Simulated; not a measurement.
# Stack of 2H-VSe2 under 2H-WSSe, shifted by a third of the diagonal in a perpendicular field, part 2 of 2

Aim: how the stack of 2H-VSe2 under 2H-WSSe, shifted by a third of the diagonal screens a field along its normal, and what the field does to its bands. A positive field points along +c.

Plane-wave DFT, PBE+U-D3(BJ), built-in PAW.

So far. Step 4 (Single point, field 0.1 V/Å): The dipole is 0.0621 e·Å, 0.0607 e·Å from its value without field. Step 6 (Atoms held, field 0.2 V/Å): The dipole is 0.123 e·Å, 0.122 e·Å from its value without field.

**9. Response, atoms held**

This step: plane-wave DFT, PBE+U-D3(BJ), built-in PAW; response to a field along the normal, atoms held.

The dipoles give the slope, and the difference of two potentials shows where the field is screened.

This step gave:

```
equivalent conductor thickness p/(ε₀AE) : 11.77 Å
distance between the outer atoms        : 9.692 Å
```

Table of dipole of the cell by applied field:

| applied field (V/Å) | dipole of the cell (e·Å) |
| --- | --- |
| 0.0000 | 0.00135 |
| 0.1000 | 0.0621 |
| 0.2000 | 0.123 |

The total moment stays at 1.90 μB for applied field from 0 to 0.2 V/Å.

Local field over the applied field, running mean. From the potentials at 0.1 and 0 V/Å; running mean over 2.5 Å. The local field over applied field by z:

```
z (Å)  local field over applied field
    5                           0.996
    6                           0.963
    7                           0.790
    8                           0.453
    9                           0.122
   10                          0.0104
   11                         0.00921
   12                          0.0130
   13                          0.0153
   14                          0.0201
   15                          0.0151
   16                          0.0134
   17                          0.0171
   18                          0.0566
   19                           0.251
   20                           0.600
   21                           0.892
   22                           0.985
   23                           0.998
```

The induced electron density oscillates, so the rows of the table below give means over windows of 0.5 Å about each position, cut where the curve ends. Its maxima inside the range that stand out by 2 % of the span (Å: e/Å³ per V/Å): 7.93: 0.00355, 10.82: 5.4e-4, 11.39: 1.7e-4, 15.29: 2.2e-4, 16.73: 4.8e-4, 17.60: 0.00118, 18.75: -5.7e-4. Its minima: 10.24: -0.00115, 11.11: -2.1e-4, 13.41: -2.3e-4, 16.30: -4.6e-4, 17.16: -9.3e-4, 18.32: -0.00119, 19.62: -0.00375.

Electrons, planar mean, per unit field. Table of induced electron density by z; means over each step:

z (Å), induced electron density (e/Å³ per V/Å) and a bar from the least value:
```
      4.5    0.00001 ###############
      5.0    0.00002 ###############
      5.5    0.00006 ###############
      6.0    0.00018 ################
      6.5    0.00050 #################
      7.0    0.00127 #####################
      7.5    0.00263 ###########################
      8.0    0.00330 ##############################
      8.5    0.00177 #######################
      9.0    0.00116 ####################
      9.5    0.00079 ###################
     10.0   -0.00064 ############
     10.5   -0.00036 #############
     11.0    0.00010 ################
     11.5    0.00011 ################
     12.0    0.00004 ###############
     12.5    0.00008 ###############
     13.0   -0.00010 ###############
     13.5   -0.00020 ##############
     14.0   -0.00002 ###############
     14.5    0.00012 ################
     15.0    0.00015 ################
     15.5    0.00013 ################
     16.0   -0.00022 ##############
     16.5   -0.00008 ###############
     17.0   -0.00028 ##############
     17.5    0.00054 ##################
     18.0   -0.00028 ##############
     18.5   -0.00098 ###########
     19.0   -0.00120 ##########
     19.5   -0.00334 
     20.0   -0.00294 ##
     20.5   -0.00146 ########
     21.0   -0.00057 #############
     21.5   -0.00020 ##############
     22.0   -0.00007 ###############
     22.5   -0.00002 ###############
     23.0   -0.00001 ###############
     23.5    0.00000 ###############
```

By hand: between 0 and 0.1 V/Å the dipole changes by 0.06073 e·Å, a slope of 0.6073 e·Å²/V. A perfect conductor of thickness t has p = ε₀AEt, so t = 180.95 × 0.6073 / 9.335 = 11.77 Å (e/ε₀ = 180.95 V·Å, A in Å²).

The induced dipole is that of a conductor 11.77 Å thick.

**10. Relaxing in the field, field 0.1 V/Å**

This step: plane-wave DFT, PBE+U-D3(BJ), built-in PAW.

Now the atoms may follow the field. A weak field makes forces of meV/Å to tens of meV/Å, so the force tolerance is set well below the usual one.

File input.yaml:

```yaml
crystal:
  lattice:
    - [3.3174929512, 0.0, 0.0]
    - [-1.6587464756, 2.8137900817, 0.0]
    - [0.0, 0.0, 27.6922635251]
  atoms:
    - { symbol: Se, position: [0.333197751, 0.6663955021, 0.3250005184], spin: -0.17 }
    - { symbol: V, position: [0.0023969793, 0.0047939586, 0.387519452], spin: 2.05 }
    - { symbol: Se, position: [0.3334271947, 0.6668543894, 0.4492054251], spin: -0.18 }
    - { symbol: Se, position: [0.6662761236, 0.3325522473, 0.5590687245] }
    - { symbol: W, position: [0.3316568428, 0.6633136857, 0.6202731834], spin: -0.01 }
    - { symbol: S, position: [0.6663784418, 0.3327568836, 0.6749994816] }
magnetization:
  spin_polarized: true
kpoints:
  mp_grid: { grid: [12, 12, 1] }
hamiltonian:
  xc: pbe
  dispersion: d3bj
  hubbard: { sites: [{ species: V, l: d, u_eff: 4.0 }] }
scf:
  occupations: { method: fermi_dirac, width: 0.05 }
  convergence: { dr2_threshold: 1.0e-10 }
efield:
  axis: 3
  dipole_correction: true
  ramp_position: 0.9549
  ramp_width: 0.0849
  amplitude: 0.1
relax:
  f_tol: 0.001
  max_steps: 60
output:
  write_potential: true
  write_density: true
  volumetric_format: npy
```

Started as:

```console
$ dft run input.yaml --threads 4 --pin off --max-ram 12288MiB --backend cpu --events-out ev --progress --plain --runs-dir out
```

Run time: 13 min. Hardware: 4 threads of Arm Neoverse V1, shared host; peak memory 4.3 GiB; 52 min of CPU time.

Hardly anything moved in the relaxation; the energy changed by under 0.2 meV an atom.

Numbers from this step:

```yaml
energy_at_zero_smearing: -30608.8225 eV
total_moment: 1.892 μB
site_moments: -0.1713, 2.051, -0.1801, -0.004842, -0.007164, -0.001248 μB
dipole_along_the_normal: 0.06305 e·Å
```

The relaxation took 5 steps and lowered the energy by 2.6e-6 eV; the largest force on the free atoms ends at 9.6e-4 eV/Å.

The dipole is 0.0631 e·Å, 0.0617 e·Å from its value without field.

**11. Relaxing in the field, field -0.1 V/Å**

The opposite sign, again from the field-free geometry; the difference of the two cancels what relaxes without a field.

Changes to input.yaml since step 10:

```diff
@@ -28,3 +28,3 @@
   ramp_width: 0.0849
-  amplitude: 0.1
+  amplitude: -0.1
 relax:
```

Run time: 13 min. Hardware: 4 threads; peak memory 1.8 GiB.

No atom moved by 0.005 Å in the relaxation.

Numbers from this step:

```
energy at zero smearing : -30608.8221 eV
total moment            : 1.894 μB
site moments            : -0.1713, 2.053, -0.1803, -0.004760, -0.007034, -0.001209 μB
dipole along the normal : -0.05870 e·Å
```

The relaxation took 5 steps and lowered the energy by 8.0e-6 eV; the largest force on the free atoms ends at 7.8e-4 eV/Å.

The dipole is -0.0587 e·Å, -0.0600 e·Å from its value without field.

**12. Response, atoms relaxed**

This step: plane-wave DFT, PBE+U-D3(BJ), built-in PAW; response to a field along the normal, atoms relaxed.

The same analysis on the two relaxed runs holds the ionic part too; their mesh is coarser, so small differences from the held value can come from that.

This step gave:

* equivalent conductor thickness p/(ε₀AE): 11.80 Å
* distance between the outer atoms: 9.697 Å

Table of dipole of the cell by applied field:

| applied field (V/Å) | dipole of the cell (e·Å) |
| --- | --- |
| -0.1000 | -0.0587 |
| 0.1000 | 0.0631 |

The total moment stays at 1.89 μB for applied field from -0.1 to 0.1 V/Å.

Local field over the applied field, running mean. From the potentials at -0.1 and 0.1 V/Å; running mean over 2.5 Å. Local field over applied field against z:

z (Å), local field over applied field and a bar from the least value:
```
        5      0.996 ##############################
        6      0.968 #############################
        7      0.849 ##########################
        8      0.449 ##############
        9      0.112 ####
       10     -0.023 
       11      0.037 ##
       12     -0.005 #
       13      0.007 #
       14      0.015 #
       15      0.001 #
       16      0.038 ##
       17     -0.003 #
       18      0.155 #####
       19      0.233 ########
       20      0.589 ##################
       21      0.868 ##########################
       22      0.984 ##############################
       23      0.998 ##############################
```

The induced electron density oscillates, so the rows of the table below give means over windows of 1 Å about each position, cut where the curve ends. Its maxima inside the range that stand out by 2 % of the span (Å: e/Å³ per V/Å): 9.2: 0.0511, 11.1: 0.00972, 12.7: 0.0127, 15.3: 0.0169, 16.7: 0.00821, 18.2: 3.4e-4. Its minima: 8.8: -0.0483, 10.4: -0.00963, 12.3: -0.0113, 13.8: 5.7e-4, 15.7: -0.0160, 17.6: -0.00432, 19.5: -0.00786.

Electrons, planar mean, per unit field. Table of induced electron density by z; means over each step:

| z (Å) | induced electron density (e/Å³ per V/Å) |
| --- | --- |
| 5 | 2.0e-5 |
| 6 | 1.8e-4 |
| 7 | 9.9e-4 |
| 8 | -0.00326 |
| 9 | 8.2e-4 |
| 10 | 0.00136 |
| 11 | 0.00393 |
| 12 | -0.00419 |
| 13 | 0.00526 |
| 14 | 8.3e-4 |
| 15 | 0.00743 |
| 16 | -0.00503 |
| 17 | 0.00270 |
| 18 | -0.00186 |
| 19 | -0.00385 |
| 20 | -0.00452 |
| 21 | -7.2e-4 |
| 22 | -8.6e-5 |
| 23 | -9.0e-6 |

The induced dipole is that of a conductor 11.80 Å thick.

**13. The same run with other settings**

This step: plane-wave DFT, PBE+U-D3(BJ), built-in PAW.

An input spoilt on purpose, to show how the run answers: it repeats the earlier run at 0.1 V/Å with efield.ramp_width from 0.0849 to 0.9, and scf.max_iter set to 50.

Changes to input.yaml since step 11:

```diff
@@ -15,3 +15,6 @@
 kpoints:
-  mp_grid: { grid: [12, 12, 1] }
+  mp_grid: { grid: [18, 18, 1] }
+  band_path:
+    path: [[0, 0, 0], [0.5, 0, 0], [0.33333333, 0.33333333, 0], [0, 0, 0]]
+    npoints: 16
 hamiltonian:
@@ -23,2 +26,3 @@
   convergence: { dr2_threshold: 1.0e-10 }
+  max_iter: 50
 efield:
@@ -27,7 +31,4 @@
   ramp_position: 0.9549
-  ramp_width: 0.0849
-  amplitude: -0.1
-relax:
-  f_tol: 0.001
-  max_steps: 60
+  ramp_width: 0.9
+  amplitude: 0.1
 output:
```

It took 1.7 s on 4 threads; peak memory 1.4 GiB.

The input was rejected at the start.

The program's message: “Error: efield: ion 0 (Se) at fractional coordinate 0.3250 along the field axis lies inside the sawtooth ramp with 2 of the planes that the density is read on at each end, [0.9445, 0.8653] — the ramp m …”

The fault put into the input: a ramp so wide that it reaches the atoms.

**14. A changed input: basis.ecutrho_ratio = 6**

Another changed input: it repeats the earlier run at 0.1 V/Å with basis.ecutrho_ratio to 6.

Changes to input.yaml since step 13:

```diff
@@ -26,3 +26,2 @@
   convergence: { dr2_threshold: 1.0e-10 }
-  max_iter: 50
 efield:
@@ -31,3 +30,3 @@
   ramp_position: 0.9549
-  ramp_width: 0.9
+  ramp_width: 0.0849
   amplitude: 0.1
@@ -37 +36,3 @@
   volumetric_format: npy
+basis:
+  ecutrho_ratio: 6
```

Run time: 13 min. Hardware: 4 threads; peak memory 8.8 GiB; 51 min of CPU time.

Numbers from this step:

```
energy at zero smearing : -30608.8225 eV
total moment            : 1.903 μB
site moments            : -0.1709, 2.058, -0.1791, -0.004788, -0.006459, -0.001148 μB
dipole along the normal : 0.06208 e·Å
```

Deep bands are left out, so band numbers here count from the lowest band kept and differ from the log's. The electronic bands at the labelled points (eV, zero at the Fermi level; # counts the bands kept):

| point | up #12 | up #13 | up #14 | up #15 | down #9 | down #10 | down #12 | down #13 |
| --- | --- | --- | --- | --- | --- | --- | --- | --- |
| Γ | -0.47 | -0.42 | 0.11 | 2.48 | 0.05 | 0.25 | 0.79 | 0.82 |
| halfway | -1.18 | -1.06 | -0.86 | 0.87 | -1.72 | -1.14 | -0.18 | 0.16 |
| (1/2,0,0) | -1.19 | -1.11 | -1.00 | 0.09 | -1.21 | -1.16 | -0.83 | -0.20 |
| halfway | -1.52 | -1.13 | -0.53 | -0.43 | -2.17 | -1.87 | -1.09 | -0.51 |
| (1/3,1/3,0) | -1.58 | -0.88 | -0.75 | -0.13 | -3.02 | -2.45 | -1.03 | -0.13 |
| halfway | -0.90 | -0.83 | -0.79 | 0.23 | -1.64 | -1.32 | -0.64 | -0.57 |
| Γ | -0.47 | -0.42 | 0.11 | 2.48 | 0.05 | 0.25 | 0.79 | 0.82 |

```
                     quantity  this run  earlier run  difference
dipole along the normal (e·Å)   0.06208      0.06208      6.7e-6
            total moment (μB)     1.903        1.903      7.1e-7
```

Nothing in the table moves by 0.01 in its unit (for the dipole 0.5 % and 5e-5 e·Å). The run took 50 SCF cycles against 47.

Of the bands kept, 7 cross the Fermi level on this path, both spins counted.

**15. What came out**

```yaml
gap_without_field: none
work_function_upper_face: 5.66 eV
step_between_the_vacuum_levels: -0.0261 eV
equivalent_conductor_thickness_atoms_held: 11.8 Å
equivalent_conductor_thickness_atoms_relaxed: 11.8 Å
```

**Reading.** The induced dipole equals that of a perfect conductor 11.77 Å thick, while the outer atoms lie 9.69 Å apart. The two faces differ: the vacuum level above lies 0.03 eV lower than the one below. Letting the atoms follow the field adds 0.03 Å to the equivalent conductor thickness: the ionic part of the response. There is no gap over 0.03 eV, with or without the field. The magnetic order is the one reached from the typed start; other orders were not compared. Spin-orbit coupling is left out, which matters for the bands of elements this heavy.

[Logs are printed without paths, hosts, clocks, repeated set-up lines and the standing remarks that a program may print on its own settings, such as how far it seeks lower states.]

[Hosts, paths, dates, database ids (printed as entryN), source tags and the programs' standing remarks are cut or masked in the printed files.]

[Maps of the electrostatic potential energy from the program leave out the sawtooth potential of an applied field or a dipole correction, so their vacuum need not be flat; planar profiles and work functions include it.]
